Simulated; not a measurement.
## Metal on semiconductor: Si/CeO2/CoSi2

Wanted: barrier heights, local density of states and T(E) for Si/CeO2/CoSi2. The semiconductor is Si diamond(111), undoped, with its far face capped by hydrogen, and the metal is CoSi2 fluorite(111), with CeO2 fluorite(111) between them (whole trilayers). After relaxation the nearest pair at the metal is Si–O at 1.70 Å, along the normal. The common net has a side of 3.868 Å, which strains the semiconductor by +0.0 %, the layer between by +0.2 % and the metal by +2.1 %, against typed lattice constants near PBE's. The first steps treat the bulk crystals alone.

Main program and level: unnamed code; PBE DFT, plane waves, PAW files, in the first sound run; inputs show where later runs differ.

This is a report of a sequence of runs, with most program output left out.

**1. The structure**

The structure is cubic, space group Fd-3m (No. 227). The conventional cell has a = 5.470 Å, b = 5.470 Å, c = 5.470 Å, α = 90.00°, β = 90.00°, γ = 90.00°. Si has 4 Si at 2.37 Å nearest.

**2. Layer spacing of the electrode, 6 atoms, electrode Si diamond(111)**

The electrode is held to the junction's net and relaxed along the normal; its spacing is used for the ideal lead layers.

Contents of input.yaml:

```yaml
crystal:
  lattice:
    - [3.868, 0.0, 0.0]
    - [-1.934, 3.3497862618, 0.0]
    - [0.0, 0.0, 9.474102032]
  atoms:
    - { symbol: Si, position: [0.0, 0.0, 0.0] }
    - { symbol: Si, position: [0.0, 0.0, 0.25] }
    - { symbol: Si, position: [0.3333333333, 0.6666666667, 0.3333333333] }
    - { symbol: Si, position: [0.3333333333, 0.6666666667, 0.5833333333] }
    - { symbol: Si, position: [0.6666666667, 0.3333333333, 0.6666666667] }
    - { symbol: Si, position: [0.6666666667, 0.3333333333, 0.9166666667] }
kpoints:
  mp_grid: { grid: [12, 12, 3] }
scf:
  occupations: { method: fermi_dirac, width: 0.1 }
  max_iter: 150
hamiltonian:
  xc: pbe
relax:
  f_tol: 0.01
  max_steps: 40
  cell: { fix: [a, b, angles] }
```

On the command line:

```console
$ dft run input.yaml --threads 8 --pin off --max-ram 24576MiB --backend cpu --events-out ev --progress --plain --runs-dir out
```

Wall time 1.7 s (8 threads of Arm Neoverse V2, shared host); peak memory 0.51 GiB.

Little changed from the start: no atom moved by 0.005 Å and no cell edge by 0.1 %.

Numbers from this step:

| Property | Result |
| --- | --- |
| free energy | -3814.8612 eV |
| Fermi energy | 6.322 eV |
| pressure | 0.002930 GPa |

**3. The strained electrode, 9 atoms, electrode CoSi2 fluorite(111)**

System of this step: CoSi2. Symmetry: R-3m, No. 166, trigonal system. The conventional cell has a = 3.868 Å, b = 3.868 Å, c = 9.150 Å, α = 90.00°, β = 90.00°, γ = 120.00°. Nearest to Si lie 4 Co at 2.29 to 2.36 Å. Nearest to Co lie 8 Si at 2.29 to 2.36 Å. Farther neighbours are not listed.

input.yaml, the sections that differ from step 2:

```yaml
crystal:
  lattice:
    - [3.868, 0.0, 0.0]
    - [-1.934, 3.3497862618, 0.0]
    - [0.0, 0.0, 9.150208531]
  atoms:
    - { symbol: Si, position: [0.0, 0.0, 0.0] }
    - { symbol: Co, position: [0.3333333333, 0.6666666667, 0.0833333333] }
    - { symbol: Si, position: [0.6666666667, 0.3333333333, 0.1666666667] }
    - { symbol: Si, position: [0.3333333333, 0.6666666667, 0.3333333333] }
    - { symbol: Co, position: [0.6666666667, 0.3333333333, 0.4166666667] }
    - { symbol: Si, position: [0.0, 0.0, 0.5] }
    - { symbol: Si, position: [0.6666666667, 0.3333333333, 0.6666666667] }
    - { symbol: Co, position: [0.0, 0.0, 0.75] }
    - { symbol: Si, position: [0.3333333333, 0.6666666667, 0.8333333333] }
# kpoints, scf, hamiltonian, relax: as in step 2
```

Elapsed: 14 s, on 8 threads; peak memory 0.73 GiB.

This run has no spin polarisation, although Co can carry a moment.

The steps of the relaxation:

```
step  energy less that of the first step (eV)  largest force component (eV/Å)  pressure (GPa)  volume (Å³)
   1                                   0.0000                          0.3443           -4.13       118.56
   2                                  -0.0192                          0.2098           -4.32       118.62
   3                                  -0.0307                          0.0040           -4.33       118.56
   4                                  -0.0308                          0.0004           -4.42       118.63
  5*                                  -0.0308                          0.0004           -4.42       118.63
   6                                  -0.0308                          0.0001           -4.45       118.65
  7*                                  -0.0308                          0.0001           -4.45       118.65
```

Relaxation steps marked * repeat the geometry before them on a plane-wave basis chosen anew for their cell, so energy and pressure can jump there.

Forces are held to the 36 operations that the run works with; a distortion that breaks them can't arise in this run.

| conventional cell, symmetrised | before | after | change |
| --- | --- | --- | --- |
| a (Å) | 3.868 | 3.868 | -0.0 % |
| b (Å) | 3.868 | 3.868 | -0.0 % |
| c (Å) | 9.150 | 9.157 | +0.1 % |
| volume (Å³/atom) | 13.17 | 13.18 | +0.1 % |

The atoms that moved most (Å, as changes of fractional coordinates times the final cell):

```
atom     dx     dy      dz  length
 Si6  0.000  0.000  -0.029   0.029
 Si9  0.000  0.000  -0.029   0.029
 Si3  0.000  0.000  -0.029   0.029
 Si7  0.000  0.000   0.029   0.029
 Si1  0.000  0.000   0.029   0.029
 Si4  0.000  0.000   0.029   0.029
```

Final coordinates:

```cif
data_structure
_symmetry_space_group_name_H-M 'P 1'
_symmetry_Int_Tables_number 1
_cell_length_a 3.8680
_cell_length_b 3.8680
_cell_length_c 9.1574
_cell_angle_alpha 90.000
_cell_angle_beta 90.000
_cell_angle_gamma 120.000
_cell_volume 118.65
loop_
_atom_site_label
_atom_site_type_symbol
_atom_site_fract_x
_atom_site_fract_y
_atom_site_fract_z
_atom_site_occupancy
Si1 Si 0.00000 0.00000 0.00321 1
Co2 Co 0.33333 0.66667 0.08333 1
Si3 Si 0.66667 0.33333 0.16346 1
Si4 Si 0.33333 0.66667 0.33654 1
Co5 Co 0.66667 0.33333 0.41667 1
Si6 Si 0.00000 0.00000 0.49679 1
Si7 Si 0.66667 0.33333 0.66987 1
Co8 Co 0.00000 0.00000 0.75000 1
Si9 Si 0.33333 0.66667 0.83013 1
```

Numbers from this step:

| Property | Result |
| --- | --- |
| free energy | -19197.5017 eV |
| Fermi energy | 12.41 eV |
| pressure | -4.446 GPa |

The relaxation ends with a largest force component of 1.3e-4 eV/Å.

**4. Relaxation**

System of this step: Si/CeO2/CoSi2. The cell holds 21 atoms: 9 Si, 6 O, 3 Ce, 2 Co and 1 H. Its edges and angles: a = 3.868 Å, b = 3.868 Å, c = 38.429 Å, α = 90.0°, β = 90.0°, γ = 120.0°. Vacuum lies along c.

The bonds at the contact set its dipole, and with it the barrier heights, so the interface is relaxed first in a short slab. The dipole correction removes the field between the unlike outer faces.

Contents of input.yaml:

```yaml
crystal:
  lattice:
    - [3.868, 0.0, 0.0]
    - [-1.934, 3.3497862618, 0.0]
    - [0.0, 0.0, 38.4287110522]
  atoms:
    - { symbol: Si, position: [0.0, 0.0, 0.2081776823] }
    - { symbol: Si, position: [0.33333333, 0.66666667, 0.2287224386] }
    - { symbol: Si, position: [0.33333333, 0.66666667, 0.2903567074] }
    - { symbol: Si, position: [0.66666667, 0.33333333, 0.3109014637] }
    - { symbol: Si, position: [0.66666667, 0.33333333, 0.3725357325] }
    - { symbol: Si, position: [0.0, 0.0, 0.3930804888] }
    - { symbol: O, position: [0.0, 0.0, 0.4404409115] }
    - { symbol: Ce, position: [0.33333333, 0.66666667, 0.4609218161] }
    - { symbol: O, position: [0.66666667, 0.33333333, 0.4814027207] }
    - { symbol: O, position: [0.33333333, 0.66666667, 0.5223645298] }
    - { symbol: Ce, position: [0.66666667, 0.33333333, 0.5428454344] }
    - { symbol: O, position: [0.0, 0.0, 0.563326339] }
    - { symbol: O, position: [0.66666667, 0.33333333, 0.6042881481] }
    - { symbol: Ce, position: [0.0, 0.0, 0.6247690527] }
    - { symbol: O, position: [0.33333333, 0.66666667, 0.6452499573] }
    - { symbol: Si, position: [0.33333333, 0.66666667, 0.69261038] }
    - { symbol: Co, position: [0.66666667, 0.33333333, 0.7124527675] }
    - { symbol: Si, position: [0.0, 0.0, 0.7322951551] }
    - { symbol: Si, position: [0.66666667, 0.33333333, 0.7719799302] }
    - { symbol: Co, position: [0.0, 0.0, 0.7918223177] }
    - { symbol: H, position: [0.0, 0.0, 0.1691443669] }
kpoints:
  mp_grid: { grid: [8, 8, 1] }
scf:
  occupations: { method: fermi_dirac, width: 0.1 }
  max_iter: 150
hamiltonian:
  xc: pbe
efield:
  axis: 3
  dipole_correction: true
relax:
  f_tol: 0.04
  max_steps: 60
output:
  forces: true
```

The job ended after 52 s (8 threads; peak memory 2.2 GiB).

This run has no spin polarisation although its electron count is odd.

Relaxation path:

```csv
step,energy less that of the first step (eV),largest force component (eV/Å)
1,0.0000,3.1075
2,-0.6701,1.7043
3,-0.9675,0.6161
4,-1.0606,0.3228
5,-1.0791,0.2100
6,-1.0849,0.0640
7,-1.0853,0.0071
```

The run keeps the 6 symmetry operations that it works with, so distortions that break them were not tested.

The atoms that moved most (Å):

```csv
atom,dx,dy,dz,length
O15,0.000,0.000,0.432,0.432
O7,0.000,0.000,-0.380,0.380
Si16,0.000,0.000,0.317,0.317
Si19,0.000,0.000,0.275,0.275
Co17,0.000,0.000,0.264,0.264
Si5,0.000,0.000,-0.251,0.251
Si4,0.000,0.000,-0.248,0.248
Si6,0.000,0.000,-0.245,0.245
```

Numbers from this step:

| Quantity | Value |
| --- | --- |
| free energy | -39138.3611 eV |
| Fermi energy | 5.150 eV |

The largest force component on a free atom ends at 0.0071 eV/Å. At one or more of this run's solves the program warned of density in the dipole ramp over its bound, where dipole, forces and levels can be off.

**5. T(E) from the semiconductor into the metal, atomic planes in the barrier 9, gap between the electrodes 12.07 Å**

This step: PBE DFT, plane waves, PAW files; ballistic transmission by layer matching between semi-infinite leads.

System of this step: Si/CeO2/CoSi2. The cell holds 57 atoms: 38 Si, 6 O, 3 Ce, 9 Co and 1 H. Its edges and angles: a = 3.868 Å, b = 3.868 Å, c = 96.484 Å, α = 90.0°, β = 90.0°, γ = 120.0°. Regions: left electrode, 20 atoms (20 Si); barrier, 9 atoms (6 O and 3 Ce); right electrode, 27 atoms (18 Si and 9 Co). Vacuum lies along c.

The semiconductor is one lead and the metal the other. The lead's open channels mark its band edges against the Fermi level.

Contents of input.yaml:

```yaml
crystal:
  lattice:
    - [3.868, 0.0, 0.0]
    - [-1.934, 3.3497862618, 0.0]
    - [0.0, 0.0, 96.4840524025]
  atoms:
    - { symbol: Si, position: [0.66666667, 0.33333333, 0.1606483104] }
    - { symbol: Si, position: [0.0, 0.0, 0.168831098] }
    - { symbol: Si, position: [0.0, 0.0, 0.1933794606] }
    - { symbol: Si, position: [0.33333333, 0.66666667, 0.2015622482] }
    - { symbol: Si, position: [0.33333333, 0.66666667, 0.2261106108] }
    - { symbol: Si, position: [0.66666667, 0.33333333, 0.2342933984] }
    - { symbol: Si, position: [0.66666667, 0.33333333, 0.258841761] }
    - { symbol: Si, position: [0.0, 0.0, 0.2670245485] }
[... 45 atom lines left out ...]
    - { symbol: Si, position: [0.0, 0.0, 0.8396886137] }
    - { symbol: Co, position: [0.33333333, 0.66666667, 0.847293457] }
    - { symbol: Si, position: [0.66666667, 0.33333333, 0.8548983003] }
    - { symbol: H, position: [0.66666667, 0.33333333, 0.1451016997] }
kpoints:
  mp_grid: { grid: [8, 8, 1] }
scf:
  occupations: { method: fermi_dirac, width: 0.1 }
  max_iter: 150
hamiltonian:
  xc: pbe
efield:
  axis: 3
  dipole_correction: true
output:
  transmission:
    kmesh: [12, 12]
    e_range: [-2.5, 2.5]
    de: 0.05
    leads: [[8, 10], [42, 45]]
  dos: { projected: true, e_range: [-6, 5], de: 0.05 }
  write_potential: true
  write_density: true
  volumetric_format: npy
```

Run time: 4.6 min. Hardware: 8 threads; peak memory 11 GiB; 34 min of CPU time.

This run has no spin polarisation, although Ce and Co can carry a moment.

This step gave:

```yaml
free_energy: -93470.7895 eV
fermi_energy: 5.698 eV
level_to_which_the_leads_are_filled: 0 eV from the Fermi level
transmission_at_the_fermi_level_a_spin_zone_mean: 0
channels_of_the_lower_lead: 0
channels_of_the_upper_lead: 1.271
potential_step_in_the_lower_lead: 29.4 meV
potential_step_in_the_upper_lead: 14.5 meV
work_function_upper_face: 4.962 eV
work_function_lower_face: 4.236 eV
dipole_moment: -0.05201 e·Å
dipole_field: -0.007528 V/Å
```

One spin. The transmission, zone mean by energy, zero at the Fermi level:

| energy (eV) | transmission, zone mean |
| --- | --- |
| -2.50 | 1.6e-4 |
| -2.35 | 8.1e-5 |
| -2.15 | 3.0e-5 |
| -2.00 | 2.5e-5 |
| -1.80 | 1.9e-5 |
| -1.65 | 1.8e-5 |
| -1.45 | 9.3e-6 |
| -1.30 | 5.6e-6 |
| -1.10 | 2.8e-6 |
| -0.95 | 1.5e-6 |
| -0.80 | 9.9e-7 |
| -0.60 | 4.2e-7 |
| -0.45 | 6.7e-11 |
| -0.25 | 0 |
| -0.10 | 0 |
| 0.00 | 0 |
| 0.10 | 0 |
| 0.25 | 0 |
| 0.40 | 0.0352 |
| 0.45 | 0.0281 |
| 0.60 | 0.0511 |
| 0.70 | 0.0175 |
| 0.80 | 2.5e-4 |
| 0.85 | 0.0381 |
| 0.95 | 7.3e-4 |
| 1.10 | 2.6e-4 |
| 1.30 | 2.9e-4 |
| 1.45 | 1.7e-4 |
| 1.65 | 1.8e-4 |
| 1.80 | 1.3e-4 |
| 2.00 | 1.2e-4 |
| 2.15 | 2.8e-4 |
| 2.35 | 0.00206 |
| 2.50 | 0.0164 |

One spin. Open channels, zone mean against energy, zero at the Fermi level:

| energy (eV) | lower lead | upper lead |
| --- | --- | --- |
| -2.50 | 1.72 | 1.40 |
| -2.35 | 1.55 | 1.19 |
| -2.25 | 1.55 | 1.23 |
| -2.10 | 1.51 | 1.59 |
| -1.95 | 1.30 | 1.41 |
| -1.80 | 1.34 | 2.10 |
| -1.70 | 1.22 | 1.88 |
| -1.55 | 0.938 | 1.98 |
| -1.40 | 0.771 | 1.24 |
| -1.30 | 0.604 | 1.36 |
| -1.15 | 0.562 | 1.67 |
| -1.00 | 0.312 | 1.63 |
| -0.90 | 0.312 | 1.59 |
| -0.75 | 0.146 | 1.88 |
| -0.60 | 0.146 | 1.94 |
| -0.45 | 0.0139 | 1.79 |
| -0.35 | 0 | 1.79 |
| -0.20 | 0 | 1.60 |
| -0.05 | 0 | 1.35 |
| 0.00 | 0 | 1.27 |
| 0.05 | 0 | 1.27 |
| 0.20 | 0.0417 | 1.23 |
| 0.35 | 0.125 | 1.02 |
| 0.45 | 0.208 | 0.986 |
| 0.60 | 0.333 | 0.986 |
| 0.75 | 0.5 | 0.736 |
| 0.90 | 0.75 | 0.639 |
| 1.00 | 0.833 | 0.597 |
| 1.15 | 1.03 | 0.597 |
| 1.30 | 1.36 | 0.556 |
| 1.40 | 1.40 | 0.569 |
| 1.55 | 1.74 | 0.799 |
| 1.70 | 1.99 | 0.924 |
| 1.80 | 2.15 | 0.965 |
| 1.95 | 2.24 | 1.30 |
| 2.10 | 2.28 | 1.47 |
| 2.25 | 1.95 | 1.62 |
| 2.35 | 1.83 | 1.92 |
| 2.50 | 1.87 | 1.83 |

Projected DOS an atom over height of the atomic layer and energy from the Fermi level. Layers: H Si Si Si Si Si Si Si Si Si Si Si Si Si Si Si Si Si Si Si Si O Ce O O Ce O O Ce O Si Co Si Si Co Si Si Co Si Si Co Si Si Co Si Si Co Si Si Co Si Si Co Si Si Co Si; projections on atoms miss part of the total, and the computed bands can run out at the top of the range; a column is the mean of 4 neighbouring layers, the last of those left over.

Values in states/eV, 22 rows by 15 columns, each cell a mean:
```
0.49 0.54 0.54 0.48 0.52 0.28 0.03 0.26 0.52 0.57 0.56 0.55 0.49 0.40 0.33
0.53 0.74 0.68 0.66 0.60 0.22 0.01 0.14 0.43 0.49 0.54 0.49 0.52 0.47 0.54
0.30 0.50 0.54 0.62 0.55 0.22 0.05 0.09 0.15 0.22 0.26 0.23 0.23 0.30 0.70
0.15 0.30 0.29 0.33 0.43 0.28 0.68 0.27 0.13 0.15 0.12 0.11 0.11 0.18 0.48
0.07 0.15 0.17 0.20 0.21 2.35 3.08 2.82 0.24 0.18 0.16 0.17 0.17 0.21 0.40
0.02 0.07 0.09 0.10 0.13 5.91 4.87 5.69 0.27 0.25 0.25 0.24 0.21 0.24 0.30
0.00 0.00 0.00 0.01 0.05 0.76 0.53 0.73 0.28 0.29 0.40 0.32 0.35 0.57 0.72
0.01 0.01 0.01 0.00 0.00 0.02 0.02 0.42 0.56 0.60 0.84 0.60 0.62 0.88 0.71
0.08 0.12 0.13 0.10 0.06 0.02 0.00 0.48 0.63 0.73 1.09 0.74 0.74 1.05 0.53
0.16 0.26 0.26 0.22 0.15 0.05 0.00 0.63 0.72 0.75 1.41 0.80 0.78 1.78 0.44
0.36 0.52 0.45 0.42 0.34 0.10 0.00 1.44 1.41 1.36 2.47 1.33 1.38 2.45 0.57
0.45 0.61 0.62 0.60 0.59 0.16 0.01 1.09 1.07 0.98 1.65 0.97 0.91 1.49 0.65
0.56 0.66 0.65 0.65 0.73 0.21 0.03 0.58 0.51 0.56 0.80 0.52 0.57 0.90 0.77
0.60 0.65 0.69 0.65 0.72 0.33 0.63 0.47 0.49 0.53 0.75 0.58 0.55 0.73 0.61
0.58 0.79 0.82 0.84 0.75 0.59 1.89 0.47 0.47 0.49 0.61 0.48 0.49 0.60 0.35
0.51 0.56 0.49 0.49 0.59 0.62 1.47 0.54 0.71 0.85 1.01 0.84 0.84 0.99 0.48
0.41 0.59 0.63 0.63 0.59 0.69 1.24 0.64 0.94 0.94 1.03 0.95 0.92 0.82 0.40
0.61 0.50 0.52 0.56 0.50 1.27 1.27 0.60 0.61 0.49 0.47 0.45 0.48 0.43 0.29
0.30 0.28 0.31 0.34 0.31 0.80 1.46 0.55 0.48 0.42 0.42 0.46 0.44 0.34 0.24
0.09 0.13 0.12 0.13 0.20 0.62 1.01 0.54 0.32 0.27 0.24 0.25 0.26 0.24 0.20
0.11 0.16 0.15 0.15 0.28 1.40 0.92 0.96 0.28 0.30 0.26 0.30 0.30 0.27 0.22
0.13 0.19 0.17 0.17 0.27 1.06 0.42 0.94 0.30 0.24 0.23 0.23 0.25 0.19 0.19
```
Columns: height of the atomic layer (Å) from 16.1 to 82.5 (not evenly spaced); rows upwards: energy from the Fermi level (eV) from -6 to 2.45.

The semiconductor's channels close between -0.45 and +0.20 eV. In the worse lead the potential repeats within 29 meV, which the program flags as too much for a lead, so the lead is short or a field runs through it.

(Continued in part 2 of 2.)

[Logs are printed without paths, hosts, clocks, repeated set-up lines and the standing remarks that a program may print on its own settings, such as how far it seeks lower states.]

[Hosts, paths, dates, database ids (printed as entryN), source tags and the programs' standing remarks are cut or masked in the printed files.]
